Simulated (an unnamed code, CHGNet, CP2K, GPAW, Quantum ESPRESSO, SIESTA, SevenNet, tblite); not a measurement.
# Random cubic perovskite-type alloy of BaTiO3 and PbTiO3 (40 atoms), the built cell with every atom moved at random

The starting structure: Cubic perovskite-type BaTiO3, 2 x 2 x 2 conventional cells, 4 of 8 Ba sites given to Pb at random (x = 0.500), lattice by Vegard's rule (cell 3.985, 3.985, 3.985, 90, 90, 90); not relaxed, displaced by a Gaussian of 0.02 Å. Then every atom was moved at random, 0.03 Å r.m.s. a Cartesian component.

Calculated values (CHGNet r2SCAN, machine-learned interatomic potential CHGNet r2SCAN, trained on r2SCAN plane-wave data; its forces lie 68 % r.m.s. from those of plane-wave PBE on this cell; published weights, no electronic structure) for the built cell with every atom moved at random.

Cell vectors (Å):

```
7.970 0.000 0.000
0.000 7.970 0.000
0.000 0.000 7.970
```

Positions in Å, forces in eV/Å:

```tsv
atom	x	y	z	fx	fy	fz
Pb1	7.925	7.953	0.044	-0.048	-0.185	0.013
Ti2	2.097	1.992	1.998	-0.736	-0.902	0.280
O3	2.041	2.022	7.907	-0.344	-0.234	0.542
O4	0.017	1.936	2.038	-0.483	0.292	-0.115
O5	2.028	0.043	2.047	-0.138	-0.427	-0.491
Pb6	7.914	7.904	4.056	0.263	0.399	-0.134
Ti7	1.958	1.984	5.974	0.673	-0.395	-0.190
O8	2.018	1.925	4.009	-0.312	0.428	-0.461
O9	7.941	1.950	5.931	-0.006	0.039	0.050
O10	2.013	7.884	5.978	-0.513	0.159	0.013
Ba11	0.004	4.003	7.967	-0.065	-0.157	0.012
Ti12	1.965	5.934	1.967	0.281	0.580	0.156
O13	2.007	5.991	7.937	-0.136	-0.063	0.600
O14	7.940	5.974	1.973	0.458	-0.052	0.237
O15	2.022	4.010	1.999	-0.345	-0.113	-0.053
Pb16	7.938	4.001	3.978	0.192	-0.390	-0.007
Ti17	1.896	5.945	5.941	0.855	0.707	-0.007
O18	2.062	5.910	3.975	-0.753	0.085	-0.160
O19	7.931	5.960	5.993	0.416	-0.115	-0.366
O20	1.912	3.947	5.942	-0.126	0.137	-0.082
Pb21	3.995	7.936	0.013	-0.240	-0.295	-0.299
Ti22	6.058	1.928	1.928	0.450	-0.050	0.193
O23	6.052	2.018	0.009	-0.209	-0.332	0.151
O24	3.948	1.975	1.949	0.649	0.050	0.015
O25	6.013	7.957	1.982	-0.105	0.237	-0.067
Ba26	4.004	0.006	3.984	-0.246	-0.096	0.140
Ti27	6.021	1.969	5.966	-0.408	-0.005	-0.306
O28	5.976	1.975	4.038	0.175	0.040	-0.288
O29	3.918	1.938	5.922	0.564	0.043	0.436
O30	6.060	7.933	6.051	-0.165	0.353	-0.149
Ba31	3.952	3.970	7.944	0.229	0.128	-0.197
Ti32	5.972	5.903	2.043	-0.298	0.087	-1.021
O33	6.013	5.966	7.941	-0.114	0.279	0.365
O34	3.995	5.947	2.017	0.183	0.198	-0.218
O35	5.955	3.962	1.939	0.184	0.153	0.502
Ba36	3.953	3.977	3.954	0.115	-0.172	0.326
Ti37	5.968	5.945	5.930	-0.820	0.014	1.230
O38	6.039	6.024	4.000	0.068	-0.229	-0.306
O39	3.962	5.967	5.951	0.518	-0.038	0.067
O40	5.931	3.976	6.026	0.337	-0.159	-0.410
```

The r.m.s. force component is 0.357 eV/Å; the longest force, 1.48 eV/Å, acts on Ti37.

Cost of the run (CHGNet, single point, BaTi2PbO6, 40 atoms): 3.4 s of wall time on 1 thread of Arm Neoverse V2, shared host.

[Logs are printed without paths, hosts, clocks, repeated set-up lines and the standing remarks that a program may print on its own settings, such as how far it seeks lower states.]

[Hosts, paths, dates, database ids (printed as entryN), source tags and the programs' standing remarks are cut or masked in the printed files.]

[This study's Quantum ESPRESSO runs used version 7.5.]
